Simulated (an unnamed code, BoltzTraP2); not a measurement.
**Strain and the band edges of CaTlH3 (invented, perovskite type)**

What does a small strain do to the gap and valleys of CaTlH3 (invented, perovskite type)? The cell was relaxed beforehand at this level; its volume lies 27.7 % under that of the starting entry.

Method: DFT PBEsol, scalar-relativistic, plane waves, PAW, in the unnamed code.

## 1. Starting point

It takes space group Pm-3m (No. 221, cubic). The conventional cell has a = 4.309 Å, b = 4.309 Å, c = 4.309 Å, α = 90.00°, β = 90.00°, γ = 90.00°. Nearest to Tl lie 12 H at 3.05 Å. Ca has 6 H at 2.15 Å nearest. H has 2 Ca at 2.15 Å nearest. Farther neighbours are not listed.

Structure file:

```cif
data_structure
_symmetry_space_group_name_H-M 'P 1'
_symmetry_Int_Tables_number 1
_cell_length_a 4.3090
_cell_length_b 4.3090
_cell_length_c 4.3090
_cell_angle_alpha 90.000
_cell_angle_beta 90.000
_cell_angle_gamma 90.000
_cell_volume 80.01
loop_
_atom_site_label
_atom_site_type_symbol
_atom_site_fract_x
_atom_site_fract_y
_atom_site_fract_z
_atom_site_occupancy
Tl1 Tl 0.00000 0.00000 0.00000 1
Ca2 Ca 0.50000 0.50000 0.50000 1
H3 H 0.50000 0.50000 0.00000 1
H4 H 0.50000 0.00000 0.50000 1
H5 H 0.00000 0.50000 0.50000 1
```

## 2. Tighter thresholds

The runs that follow take small differences, which need a base closer to rest than an ordinary relaxation gives.

input.yaml

```yaml
crystal:
  lattice:
    - [4.3090358713, 0.0, 0.0]
    - [0.0, 4.3090358713, 0.0]
    - [0.0, 0.0, 4.3090358713]
  atoms:
    - { symbol: Tl, position: [0.0, 0.0, 0.0] }
    - { symbol: Ca, position: [0.5, 0.5, 0.5] }
    - { symbol: H, position: [0.5, 0.5, 0.0] }
    - { symbol: H, position: [0.5, 0.0, 0.5] }
    - { symbol: H, position: [0.0, 0.5, 0.5] }
kpoints:
  mp_grid: { grid: [8, 8, 8] }
hamiltonian:
  xc: pbesol
scf:
  occupations: { method: gaussian, width: 0.01 }
output:
  forces: true
  stress: true
  eigenvalues: true
relax:
  adjacent_minimum: "off"
  f_tol: 0.001
  max_steps: 60
  cell: { stress_tol: 0.01 }
```

Launch:

```console
> dft run input.yaml --threads 4 --pin off --max-ram 9216MiB --backend cpu --events-out ev --progress --plain --runs-dir out
```

Numbers of over 12 decimals in the logs are rounded to 6 here.

Log:

```text
Engine: dft, x86_64-unknown-linux-gnu
Pseudopotentials: kind: paw
Pseudopotential: Tl, paw, valence charge 13, recommended cutoff 420 eV (normal), Tl.paw
Pseudopotential: Ca, paw, valence charge 10, recommended cutoff 420 eV (normal), Ca.paw
Pseudopotential: H, paw, valence charge 1, recommended cutoff 420 eV (normal), H.paw
Functional definition: PBEsol
  exchange = pbesol_x
[...]
cell:  # Å, volume = 80.0093 Å³
    - [4.3090358713, 0.0, 0.0]
    - [0.0, 4.3090358713, 0.0]
    - [0.0, 0.0, 4.3090358713]
  atoms:
    - { symbol: Tl, position: [0.0, 0.0, 0.0] }
    - { symbol: Ca, position: [0.5, 0.5, 0.5] }
    - { symbol: H, position: [0.5, 0.5, 0.0] }
    - { symbol: H, position: [0.5, 0.0, 0.5] }
    - { symbol: H, position: [0.0, 0.5, 0.5] }
[key lines of the parts left out:]
SCF converged after 5 iterations
Free energy (F): -13136.729850 eV
Fermi energy:    5.092674 eV
P = ⅓ Tr σ = -0.0071 GPa (-0.071 kbar)
```

Wall time 1.8 s (4 threads of Intel Xeon Platinum 8375C at 2.90GHz (Ice Lake), shared host); peak memory 0.45 GiB.

Little changed from the start: no atom moved by 0.005 Å and no cell edge by 0.1 %.

Numbers from this step:

| Property | Result |
| --- | --- |
| free energy | -13136.7298 eV |
| pressure | -0.007069 GPa |
| energy per atom | -2627.3460 eV |
| volume per atom | 16.00 Å³ |
| VBM k | 0, 0, -0.5 |
| CBM k | -0.5, -0.5, -0.5 |
| gap on the ground-state mesh | 0.1847 eV |
| direct gap on the ground-state mesh | 1.370 eV |

## 3. Curvature at the band edges

Central differences along 13 directions give the curvature at each extremum. Two step lengths are used, which the caption names.

input.yaml, the sections that differ from step 2:

```yaml
scf:
  occupations: { method: gaussian, width: 0.01 }
  n_extra_bands: 11
output:
  eigenvalues: true
  eigenstates:
    kpoints:
      - [-0.5, -0.5, -0.5]
      - [-0.494513565, -0.5, -0.5]
      - [-0.5, -0.494513565, -0.5]
      - [-0.5, -0.5, -0.494513565]
      - [-0.496120505, -0.496120505, -0.5]
      - [-0.496120505, -0.503879495, -0.5]
      - [-0.496120505, -0.5, -0.496120505]
      - [-0.496120505, -0.5, -0.503879495]
      [... 151 more points cut here ...]
checkpoint:
  read: start.run
  write: ck
  compress: false
  write_wavefunctions: false
  write_every: 100000
# crystal, kpoints, hamiltonian: as in step 2
# relax: removed
```

Log:

```text
Warning: checkpoint.read: basis.xc_grid differs: saved 2, current 1 (points along each axis for each point of the dense box; where the key is left out runs that use forces, runs that use the stress, dielectric runs by a finite field, finite-displacement phonons, runs of phonons.displacement_patterns under a GGA or a meta-GGA, phonons by method: dfpt, dielectric runs by the response, runs on support functions, runs on [...]
[...]
--- Band table (eV; the first three rows and the last of 35) ---
  k-point 0: bands = [... 9 lower, -2.2052, 3.2694, 3.2694, 4.5670, 7.9581, 7.9581, 7.9581, 10.5073, ... 7 higher]
  k-point 1: bands = [... 9 lower, -2.0814, 3.1243, 3.2806, 4.3247, 7.9444, 7.9444, 8.3767, 10.5117, ... 7 higher]
  k-point 2: bands = [... 9 lower, -1.7240, 2.3646, 3.3083, 4.3961, 7.9015, 7.9015, 9.0948, 10.5223, ... 7 higher]
  k-point 34: bands = [... 9 lower, 0.7525, 3.8148, 3.8148, 3.8148, 5.1850, 5.1850, 5.1850, 10.2115, ... 7 higher]
[key lines of the parts left out:]
SCF converged after 3 iterations
Free energy (F): -13136.729846 eV
Fermi energy:    5.092655 eV
```

Elapsed: 3 s, on 4 threads; peak memory 0.45 GiB.

This step gave:

```
gap                             : 0.1847 eV
least direct gap at the extrema : 1.370 eV
```

Principal masses from central differences at 0.008 and 0.03 1/Å; none where several bands meet, where no mass tensor could be fitted or where the gap at the point is too small for a parabola. Band extrema:

```tsv
band	point	k1	k2	k3	valleys in the zone	degeneracy	E - E_VBM (eV)	direct gap there (eV)	m1 (m_e)	m2 (m_e)	m3 (m_e)	DOS mass of one valley (m_e)	conductivity mass (m_e)	non-parabolicity (1/eV)
conduction	R	-0.5	-0.5	-0.5	1	3	0.1847	1.37	-	-	-	-	-	-
valence	X	0	0	-0.5	3	1	0	2.823	0.311	0.311	0.521	0.37	0.36	-
valence	Γ	0	0	0	1	1	-0.4333	3.391	0.325	0.325	0.325	0.325	0.325	-
```

The refined gap is 0.185 eV, within a few meV of the value on the ground-state mesh. Spin–orbit coupling is left out, and with these heavy atoms it can move the edges and change the masses.

## 4. Strained cell: uniform, +0.5 %

Uniform scaling of the cell gives the volume potentials and the stiffness against it.

The cell differs from the one that the last finished run ended in (a 4.309 → 4.331 Å, b 4.309 → 4.331 Å, c 4.309 → 4.331 Å).

input.yaml

```yaml
crystal:
  lattice:
    - [4.3305810507, 0.0, 0.0]
    - [0.0, 4.3305810507, 0.0]
    - [0.0, 0.0, 4.3305810507]
  atoms:
    - { symbol: Tl, position: [0.0, 0.0, 0.0] }
    - { symbol: Ca, position: [0.5, 0.5, 0.5] }
    - { symbol: H, position: [0.5, 0.5, 0.0] }
    - { symbol: H, position: [0.5, 0.0, 0.5] }
    - { symbol: H, position: [0.0, 0.5, 0.5] }
kpoints:
  mp_grid: { grid: [6, 6, 6] }
hamiltonian:
  xc: pbesol
scf:
  occupations: { method: gaussian, width: 0.01 }
  n_extra_bands: 9
output:
  forces: true
  stress: true
  eigenvalues: true
  eigenstates:
    kpoints: [[0.5, 0.5, 0.5], [0.0, 0.0, 0.5], [0.0, 0.5, 0.0], [0.5, 0.0, 0.0]]
  write_potential: true
  volumetric_format: npy
```

Log:

```text
[...]
Crystal: 5 atoms, lattice volume = 81.215 Å³
Basis set: ecut = 420 eV, 1575 PW (Γ), exchange–correlation on 60×60×60 points (8 copies of the dense FFT grid, shifted against one another)
Bands: 22, of which v1, the nominal top of the filled ones, is band 13 counted from 1 (12 counted from 0)
Symmetry: 48 space group operations
[...]
k-points: 20 of 216
[...]
k-point 0: bands = [... 9 lower, -2.2795, 3.1651, 3.1651, 4.3725, 7.8025, 7.8025, 7.8025, 10.3400, ... 5 higher]
  k-point 1: bands = [... 9 lower, -2.0653, 2.8309, 3.1845, 4.1091, 7.7818, 7.7818, 8.4476, 10.3478, ... 5 higher]
  k-point 2: bands = [... 9 lower, -1.4764, 1.5913, 3.2252, 4.4903, 7.7214, 7.7214, 9.2759, 10.3637, ... 5 higher]
  k-point 19: bands = [... 9 lower, 0.5945, 3.6798, 3.6798, 3.6798, 5.0815, 5.0815, 5.0815, 10.0040, ... 5 higher]
[key lines of the parts left out:]
SCF converged after 6 iterations
Free energy (F): -13136.727752 eV
Fermi energy:    4.955458 eV
P = ⅓ Tr σ = -0.4298 GPa (-4.298 kbar)
```

It took 1 s on 4 threads; peak memory 0.42 GiB.

From the run's Fermi level; bands 1 to 13 are filled. Levels at the listed points:

```tsv
k1	k2	k3	band 11 (eV)	band 12 (eV)	band 13 (eV)	band 14 (eV)	band 15 (eV)	band 16 (eV)
0.5	0.5	0.5	-1.276	-1.276	-1.276	0.126	0.126	0.126
0	0	0.5	-4.185	-1.709	-0.126	2.728	2.728	4.567
0	0.5	0	-4.185	-1.709	-0.126	2.728	2.728	4.567
0.5	0	0	-4.185	-1.709	-0.126	2.728	2.728	4.567
```

The pressure is -0.43 GPa.

The run ends at a pressure of -0.43 GPa.

## 5. Strained cell: uniform, -0.5 %

The opposite sign, so that central differences cancel the even orders.

The cell differs from the one that the last finished run ended in (a 4.331 → 4.287 Å, b 4.331 → 4.287 Å, c 4.331 → 4.287 Å).

Edit input.yaml of step 4 so:

```diff
@@ -2,5 +2,5 @@
   lattice:
-    - [4.3305810507, 0.0, 0.0]
-    - [0.0, 4.3305810507, 0.0]
-    - [0.0, 0.0, 4.3305810507]
+    - [4.2874906919, 0.0, 0.0]
+    - [0.0, 4.2874906919, 0.0]
+    - [0.0, 0.0, 4.2874906919]
   atoms:
```

Log:

```text
[...]
Crystal: 5 atoms, lattice volume = 78.815 Å³
Basis set: ecut = 420 eV, 1551 PW (Γ), exchange–correlation on 60×60×60 points (8 copies of the dense FFT grid, shifted against one another)
Bands: 22, of which v1, the nominal top of the filled ones, is band 13 counted from 1 (12 counted from 0)
Symmetry: 48 space group operations
[...]
k-points: 20 of 216
[...]
k-point 0: bands = [... 9 lower, -2.1295, 3.3771, 3.3771, 4.7662, 8.1167, 8.1167, 8.1167, 10.6781, ... 5 higher]
  k-point 1: bands = [... 9 lower, -1.9066, 3.0565, 3.3960, 4.4560, 8.0873, 8.0873, 8.7957, 10.6851, ... 5 higher]
  k-point 2: bands = [... 9 lower, -1.2906, 1.8007, 3.4348, 4.8212, 8.0102, 8.0102, 9.6420, 10.6994, ... 5 higher]
  k-point 19: bands = [... 9 lower, 0.9127, 3.9543, 3.9543, 3.9543, 5.2906, 5.2906, 5.2906, 10.4240, ... 5 higher]
[key lines of the parts left out:]
SCF converged after 6 iterations
Free energy (F): -13136.727689 eV
Fermi energy:    5.233107 eV
P = ⅓ Tr σ = 0.4553 GPa (4.553 kbar)
```

It took 1 s on 4 threads; peak memory 0.41 GiB; 2.8 s of CPU time.

From the run's Fermi level; bands 1 to 13 are filled. Levels at the listed points:

```tsv
k1	k2	k3	band 11 (eV)	band 12 (eV)	band 13 (eV)	band 14 (eV)	band 15 (eV)	band 16 (eV)
0.5	0.5	0.5	-1.279	-1.279	-1.279	0.0575	0.0575	0.0575
0	0	0.5	-4.295	-1.778	-0.0575	2.732	2.732	4.644
0	0.5	0	-4.295	-1.778	-0.0575	2.732	2.732	4.644
0.5	0	0	-4.295	-1.778	-0.0575	2.732	2.732	4.644
```

The pressure is 0.46 GPa.

The run ends at a pressure of 0.46 GPa.

## 6. Strained cell: along z, +0.5 %

A stretch along z lowers the symmetry: it can split degenerate edges and shift valleys on the z axis against those on x and y.

The cell differs from the one that the last finished run ended in (a 4.287 → 4.309 Å, b 4.287 → 4.309 Å, c 4.287 → 4.331 Å).

Edit input.yaml of step 5 so:

```diff
@@ -2,5 +2,5 @@
   lattice:
-    - [4.2874906919, 0.0, 0.0]
-    - [0.0, 4.2874906919, 0.0]
-    - [0.0, 0.0, 4.2874906919]
+    - [4.3090358713, 0.0, 0.0]
+    - [0.0, 4.3090358713, 0.0]
+    - [0.0, 0.0, 4.3305810507]
   atoms:
```

Log:

```text
[...]
Crystal: 5 atoms, lattice volume = 80.409 Å³
Basis set: ecut = 420 eV, 1567 PW (Γ), exchange–correlation on 60×60×60 points (8 copies of the dense FFT grid, shifted against one another)
Bands: 22, of which v1, the nominal top of the filled ones, is band 13 counted from 1 (12 counted from 0)
Symmetry: 16 space group operations
[...]
k-points: 40 of 216
[...]
k-point 0: bands = [... 9 lower, -2.2301, 3.2334, 3.2356, 4.5024, 7.8617, 7.9281, 7.9281, 10.4464, ... 5 higher]
  k-point 1: bands = [... 9 lower, -2.0149, 2.8870, 3.2520, 4.2403, 7.9006, 7.9006, 8.5295, 10.4690, ... 5 higher]
  k-point 2: bands = [... 9 lower, -1.4233, 1.6442, 3.2905, 4.6138, 7.8288, 7.8288, 9.3785, 10.4833, ... 5 higher]
  k-point 39: bands = [... 9 lower, 0.6995, 3.7647, 3.7726, 3.7726, 5.1459, 5.1459, 5.1593, 10.1413, ... 5 higher]
[key lines of the parts left out:]
SCF converged after 6 iterations
Free energy (F): -13136.728983 eV
Fermi energy:    5.048850 eV
P = ⅓ Tr σ = -0.1452 GPa (-1.452 kbar)
```

It took 1.6 s on 4 threads; peak memory 0.45 GiB; 4.8 s of CPU time.

From the run's Fermi level; bands 1 to 13 are filled. Levels at the listed points:

```tsv
k1	k2	k3	band 11 (eV)	band 12 (eV)	band 13 (eV)	band 14 (eV)	band 15 (eV)	band 16 (eV)
0.5	0.5	0.5	-1.284	-1.276	-1.276	0.0971	0.0971	0.1105
0	0	0.5	-4.229	-1.739	-0.0967	2.738	2.738	4.571
0	0.5	0	-4.22	-1.732	-0.1098	2.695	2.751	4.6
0.5	0	0	-4.22	-1.732	-0.1098	2.695	2.751	4.6
```

The run ends at a pressure of -0.15 GPa.

## 7. Strained cell: along z, -0.5 %

The opposite sign, so that central differences cancel the even orders.

The cell differs from the one that the last finished run ended in (c 4.331 → 4.287 Å).

Edit input.yaml of step 6 so:

```diff
@@ -4,3 +4,3 @@
     - [0.0, 4.3090358713, 0.0]
-    - [0.0, 0.0, 4.3305810507]
+    - [0.0, 0.0, 4.2874906919]
   atoms:
```

Log:

```text
[...]
Crystal: 5 atoms, lattice volume = 79.609 Å³
Basis set: ecut = 420 eV, 1551 PW (Γ), exchange–correlation on 60×60×60 points (8 copies of the dense FFT grid, shifted against one another)
Bands: 22, of which v1, the nominal top of the filled ones, is band 13 counted from 1 (12 counted from 0)
Symmetry: 16 space group operations
[...]
k-points: 40 of 216
[...]
k-point 0: bands = [... 9 lower, -2.1801, 3.3035, 3.3069, 4.6337, 7.9882, 7.9882, 8.0558, 10.5537, ... 5 higher]
  k-point 1: bands = [... 9 lower, -1.9581, 2.9983, 3.3269, 4.3219, 7.9659, 7.9659, 8.7106, 10.5616, ... 5 higher]
  k-point 2: bands = [... 9 lower, -1.3449, 1.7462, 3.3680, 4.6948, 7.9007, 7.9007, 9.5356, 10.5775, ... 5 higher]
  k-point 39: bands = [... 9 lower, 0.8055, 3.8587, 3.8587, 3.8671, 5.2110, 5.2246, 5.2246, 10.2812, ... 5 higher]
[key lines of the parts left out:]
SCF converged after 6 iterations
Free energy (F): -13136.728977 eV
Fermi energy:    5.137206 eV
P = ⅓ Tr σ = 0.1497 GPa (1.497 kbar)
```

The job ended after 1.4 s (4 threads; peak memory 0.45 GiB).

From the run's Fermi level; bands 1 to 13 are filled. Levels at the listed points:

```tsv
k1	k2	k3	band 11 (eV)	band 12 (eV)	band 13 (eV)	band 14 (eV)	band 15 (eV)	band 16 (eV)
0.5	0.5	0.5	-1.278	-1.278	-1.27	0.0738	0.0874	0.0874
0	0	0.5	-4.249	-1.748	-0.0869	2.723	2.723	4.638
0	0.5	0	-4.259	-1.755	-0.0743	2.71	2.767	4.611
0.5	0	0	-4.259	-1.755	-0.0743	2.71	2.767	4.611
```

The run ends at a pressure of 0.15 GPa.

(Continued in part 2 of 2.)

[Launcher and loader lines and one remark on files are left out of these logs.]

[Logs are printed without paths, hosts, clocks, repeated set-up lines and the standing remarks that a program may print on its own settings, such as how far it seeks lower states.]

[Hosts, paths, dates, database ids (printed as entryN), source tags and the programs' standing remarks are cut or masked in the printed files.]
